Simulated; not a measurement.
# Pd(111) / 1 layer Ir(111) / Pd(111): conductance against the functional

A convergence study of Pd(111) / 1 layer Ir(111) / Pd(111) over the functional.

Program: an electronic-structure code. Level of theory: plane-wave DFT, LDA, PAW files; ballistic transport by layer matching (Landauer), zero bias, in the first sound run; inputs show where later runs differ. Results are calculated unless marked as measured.

This is a report of a sequence of runs, with most program output left out.

**1. The structure**

The cell holds 9 atoms: 8 Pd and 1 Ir. Its edges and angles: a = 2.751 Å, b = 2.751 Å, c = 20.126 Å, α = 90.0°, β = 90.0°, γ = 120.0°. It derives from Pd and Ir. Regions: lead, 8 atoms (8 Pd); films, 1 atom (1 Ir). The structure is stacked along c, and the current runs across the ab planes.

**2. Rung 1**

This rung of a ladder sets the functional to lda, with a cutoff of 420 eV. Energies from -0.27 to 0.27 eV in steps of 0.036 eV cover the slope of the Fermi function at 300 K, so the program can form a conductance.

Contents of input.yaml:

```yaml
crystal:
  lattice:
    - [2.7505039575, 0.0, 0.0]
    - [-1.3752519787, 2.3820063004, 0.0]
    - [0.0, 0.0, 20.1258245309]
  atoms:
    - { symbol: Pd, position: [0.0, 0.0, 0.0557934179] }
    - { symbol: Pd, position: [0.3333333333, 0.6666666667, 0.1673802537] }
    - { symbol: Pd, position: [0.6666666667, 0.3333333333, 0.2789670895] }
    - { symbol: Pd, position: [0.0, 0.0, 0.3905539253] }
    - { symbol: Ir, position: [0.3333333333, 0.6666666667, 0.5] }
    - { symbol: Pd, position: [0.6666666667, 0.3333333333, 0.6094460747] }
    - { symbol: Pd, position: [0.0, 0.0, 0.7210329105] }
    - { symbol: Pd, position: [0.3333333333, 0.6666666667, 0.8326197463] }
    - { symbol: Pd, position: [0.6666666667, 0.3333333333, 0.9442065821] }
kpoints:
  mp_grid: { grid: [13, 13, 2] }
hamiltonian:
  xc: lda
scf:
  occupations: { method: fermi_dirac, width: 0.1 }
output:
  transmission:
    leads: [[0, 1]]
    kmesh: [20, 20]
    e_range: [-0.27, 0.27]
    de: 0.036
```

Run with:

```console
$ dft run input.yaml --threads 4 --pin off --max-ram 8192MiB --backend cpu --events-out ev --progress --plain --runs-dir out
```

Wall time 33 s (4 threads of Intel Xeon Platinum 8375C at 2.90GHz (Ice Lake), shared host); peak memory 0.81 GiB; 1.8 min of CPU time.

This step gave:

- free energy: -66420.0374 eV
- energy at zero smearing: -66419.7890 eV
- Fermi energy: 20.22 eV
- cell area: 6.552 Å²
- step of the lead's potential: 1.8 meV
- ballistic conductance of the lead: 1.62e15 S/m²
- estimated errors of the lead's conductance: 0, 5.3, 13.1 % (band edges, k-mesh, distance from neutral)
- lead conductance per cell: 1.374 G₀
- conductance of the junction: 9.16e14 S/m²
- junction conductance per cell: 0.7746 G₀
- estimated errors of the junction's conductance: 0.6, 1.6, 5.9, 2.2, 12.5 % (energy step, band edges, k-mesh, leads' steps, distance from neutral)
- area resistance that the stack adds (contact term taken off, spin by spin): 0.4763 fΩ m²

Per spin. Transmission, zone mean against energy, zero at the Fermi level:

```csv
energy (eV),"transmission, zone mean"
-0.270,1.25
-0.234,1.28
-0.198,1.23
-0.162,1.23
-0.126,1.17
-0.090,1.04
-0.054,0.899
-0.018,0.795
0.018,0.717
0.054,0.691
0.090,0.674
0.126,0.647
0.162,0.541
0.198,0.536
0.234,0.494
0.270,0.463
```

Per spin. Table of open channels, zone mean, lead by energy, zero at the Fermi level:

```csv
energy (eV),"open channels, zone mean, lead"
-0.270,1.95
-0.234,2.00
-0.198,2.16
-0.162,2.22
-0.126,2.06
-0.090,1.8
-0.054,1.67
-0.018,1.41
0.018,1.31
0.054,1.13
0.090,0.932
0.126,0.887
0.162,0.873
0.198,0.873
0.234,0.647
0.270,0.497
```

Transmission over k1 and k2. At -0.0180 eV from the Fermi level (the log's summary may quote the solved energy on the other side of it).

Ten even steps from '_' (0.00) to '@' (1.42):
```
##@@::**++@@@@++**::@@##++==********==++
**::##--------------##::**======__======
%%**--%%##==++++==##%%--**%%**==____==**
@@++--##%%##++::++##%%##--++@@**______**
@@@@--==####**....**####==--@@@@**====**
@@@@--++++****++::++****++++--@@@@**==**
%%++--++::..++++====++++..::++--++%%====
****--==++..::====--====::..++==--****++
##::--####**++==--::::--==++**####--::##
##@@##%%%%##**++==::**::==++**##%%%%##@@
####::--####**++==--::::--==++**####--::
**++****--==++..::====--====::..++==--**
%%====%%++--++::..++++====++++..::++--++
@@**==**@@@@--++++****++::++****++++--@@
@@**====**@@@@--==####**....**####==--@@
@@**______**@@++--##%%##++::++##%%##--++
%%**==____==**%%**--%%##==++++==##%%--**
**======__======**::##--------------##::
##++==********==++##@@::**++@@@@++**::@@
####**%%@@@@@@%%**######**%%@@@@@@%%**##
```
Columns: k1 (b1) from -0.5 to 0.45; rows upwards: k2 (b2) from -0.5 to 0.45.

The lead's potential steps by 1.8 meV from period to period, small in itself. The program estimates the junction's conductance to 5.9 % from the k-mesh, 12 % from the leads' distance from neutral and 2.2 % from their steps.

By hand: 1/G − 1/G_lead = 1/0.9161 − 1/1.625 = 0.476 fΩ m² with G in 10¹⁵ S/m².

**3. Rung 2**

This rung of a ladder sets the functional to pbesol, with a cutoff of 420 eV.

This step: plane-wave DFT, PBEsol, PAW files; ballistic transport by layer matching (Landauer), zero bias.

input.yaml, as its differences from that of step 2:

```diff
@@ -18,3 +18,3 @@
 hamiltonian:
-  xc: lda
+  xc: pbesol
 scf:
```

Wall time 29 s (4 threads); peak memory 0.82 GiB.

This step gave:

```
free energy                                                                : -67052.2867 eV
energy at zero smearing                                                    : -67052.0389 eV
Fermi energy                                                               : 20.41 eV
estimated errors of the lead's conductance                                 : 0, 5.2, 13.3 % (band edges, k-mesh, distance from neutral)
lead conductance per cell                                                  : 1.367 G₀
conductance of the junction                                                : 9.13e14 S/m²
junction conductance per cell                                              : 0.7719 G₀
estimated errors of the junction's conductance                             : 0.2, 0.1, 5.8, 3.7, 12.6 % (energy step, band edges, k-mesh, leads' steps, distance from neutral)
area resistance that the stack adds (contact term taken off, spin by spin) : 0.4770 fΩ m²
```

The conductance of the junction is 9.1e14 S/m², 0.34 % under the 9.2e14 S/m² of the last finished run, within the error estimates, leads' steps apart, of 12 and 13 %.

**4. Rung 3**

This rung of a ladder sets the functional to pbe, with a cutoff of 420 eV.

This step: plane-wave DFT, PBE, PAW files; ballistic transport by layer matching (Landauer), zero bias.

input.yaml, as its differences from that of step 3:

```diff
@@ -18,3 +18,3 @@
 hamiltonian:
-  xc: pbesol
+  xc: pbe
 scf:
```

It took 25 s on 4 threads; peak memory 0.83 GiB; 83 s of CPU time.

Numbers from this step:

```yaml
free_energy: -67718.0702 eV
energy_at_zero_smearing: -67717.8247 eV
fermi_energy: 20.57 eV
step_of_the_lead_s_potential: 1.9 meV
ballistic_conductance_of_the_lead: 1.59e15 S/m²
estimated_errors_of_the_lead_s_conductance: 0, 5.1, 13.6 % (band edges, k-mesh, distance from neutral)
lead_conductance_per_cell: 1.346 G₀
conductance_of_the_junction: 9.03e14 S/m²
junction_conductance_per_cell: 0.7635 G₀
estimated_errors_of_the_junction_s_conductance: 0.1, 2.3, 5.8, 2.6, 12.2 % (energy step, band edges, k-mesh, leads' steps, distance from neutral)
area_resistance_that_the_stack_adds_contact_term_taken_off_spin_by_spin: 0.4791 fΩ m²
```

The conductance of the junction is 9.0e14 S/m², 1.1 % under the 9.1e14 S/m² of the last finished run, within the error estimates, leads' steps apart, of 13 and 12 %.

**5. Rung 4**

This rung of a ladder sets the functional to rpbe, with a cutoff of 420 eV.

This step: plane-wave DFT, RPBE, PAW files; ballistic transport by layer matching (Landauer), zero bias.

input.yaml, as its differences from that of step 4:

```diff
@@ -18,3 +18,3 @@
 hamiltonian:
-  xc: pbe
+  xc: rpbe
 scf:
```

It took 24 s on 4 threads; peak memory 0.83 GiB.

Numbers from this step:

* free energy: -67793.0873 eV
* energy at zero smearing: -67792.8427 eV
* Fermi energy: 20.67 eV
* ballistic conductance of the lead: 1.58e15 S/m²
* estimated errors of the lead's conductance: 0, 5.1, 13.9 % (band edges, k-mesh, distance from neutral)
* lead conductance per cell: 1.336 G₀
* conductance of the junction: 8.98e14 S/m²
* junction conductance per cell: 0.7590 G₀
* estimated errors of the junction's conductance: 0.4, 0.3, 5.9, 6.8, 12 % (energy step, band edges, k-mesh, leads' steps, distance from neutral)
* area resistance that the stack adds (contact term taken off, spin by spin): 0.4814 fΩ m²

The conductance of the junction is 9.0e14 S/m², 0.59 % under the 9.0e14 S/m² of the last finished run, within the error estimates, leads' steps apart, of 12 and 12 %.

**6. Rung 5, cutoff 500 eV**

This rung of a ladder sets the functional to r2scan, with a cutoff of 500 eV.

This step: plane-wave DFT, r2SCAN, PAW files; ballistic transport by layer matching (Landauer), zero bias.

input.yaml, as its differences from that of step 5:

```diff
@@ -18,3 +18,3 @@
 hamiltonian:
-  xc: rpbe
+  xc: r2scan
 scf:
```

It took 38 s on 4 threads; peak memory 1.2 GiB; 2.3 min of CPU time.

Numbers from this step:

* free energy: -67834.6572 eV
* energy at zero smearing: -67834.4275 eV
* Fermi energy: 20.35 eV
* step of the lead's potential: 2.4 meV
* ballistic conductance of the lead: 1.53e15 S/m²
* estimated errors of the lead's conductance: 0, 5.3, 13.4 % (band edges, k-mesh, distance from neutral)
* lead conductance per cell: 1.297 G₀
* conductance of the junction: 8.90e14 S/m²
* junction conductance per cell: 0.7522 G₀
* estimated errors of the junction's conductance: 0.4, 0, 5.7, 2.6, 9.6 % (energy step, band edges, k-mesh, leads' steps, distance from neutral)
* area resistance that the stack adds (contact term taken off, spin by spin): 0.4723 fΩ m²

The conductance of the junction is 8.9e14 S/m², 0.90 % under the 9.0e14 S/m² of the last finished run, within the error estimates, leads' steps apart, of 12 and 9.6 %.

**7. Cost and result by level**

Times are for 4 threads of Intel Xeon Platinum 8375C at 2.90GHz (Ice Lake), shared host. Results by setting:

```csv
no.,rung,conductance of the junction (S/m²),"area resistance that the stack adds (contact term taken off, spin by spin) (fΩ m²)",time,memory (GiB)
1,lda,9.16e14,0.4763,33 s,0.81
2,pbesol,9.13e14,0.4770,29 s,0.82
3,pbe,9.03e14,0.4791,25 s,0.83
4,rpbe,8.98e14,0.4814,24 s,0.83
5,r2scan,8.90e14,0.4723,38 s,1.2
```

The runs together. Table of transmission, zone mean by energy, zero at the Fermi level:

```csv
energy (eV),lda,pbesol,pbe,rpbe,r2scan
-0.270,1.25,1.22,1.19,1.18,1.16
-0.234,1.28,1.28,1.24,1.23,1.19
-0.198,1.23,1.22,1.21,1.21,1.15
-0.162,1.23,1.23,1.21,1.20,1.15
-0.126,1.17,1.15,1.14,1.13,1.08
-0.090,1.04,1.03,1.03,0.999,0.925
-0.054,0.899,0.896,0.884,0.862,0.822
-0.018,0.795,0.792,0.778,0.775,0.762
0.018,0.717,0.716,0.715,0.712,0.722
0.054,0.691,0.690,0.685,0.682,0.661
0.090,0.674,0.673,0.668,0.665,0.652
0.126,0.647,0.644,0.635,0.629,0.609
0.162,0.541,0.541,0.535,0.532,0.535
0.198,0.536,0.535,0.531,0.528,0.535
0.234,0.494,0.492,0.479,0.476,0.485
0.270,0.463,0.462,0.454,0.445,0.438
```

**8. Outcome**

```
conductance, functional lda    : 0.9161×10¹⁵ S/m²
conductance, functional pbesol : 0.9129×10¹⁵ S/m²
conductance, functional pbe    : 0.9029×10¹⁵ S/m²
conductance, functional rpbe   : 0.8976×10¹⁵ S/m²
conductance, functional r2scan : 0.8896×10¹⁵ S/m²
```

What this shows: Over the ladder the conductance spans 3.0 %. The choices span 3.0 % in the conductance and a factor of 1.6 in time; none of them is the reference. Spin-orbit coupling is left out, which matters for Ir. The program's error estimates for the conductances, leads' steps apart, run from 9.6 to 13 %. Ir(111) is stretched by 1.3 % in plane to fit Pd(111).

[Logs are printed without paths, hosts, clocks, repeated set-up lines and the standing remarks that a program may print on its own settings, such as how far it seeks lower states.]

[Hosts, paths, dates, database ids (printed as entryN), source tags and the programs' standing remarks are cut or masked in the printed files.]
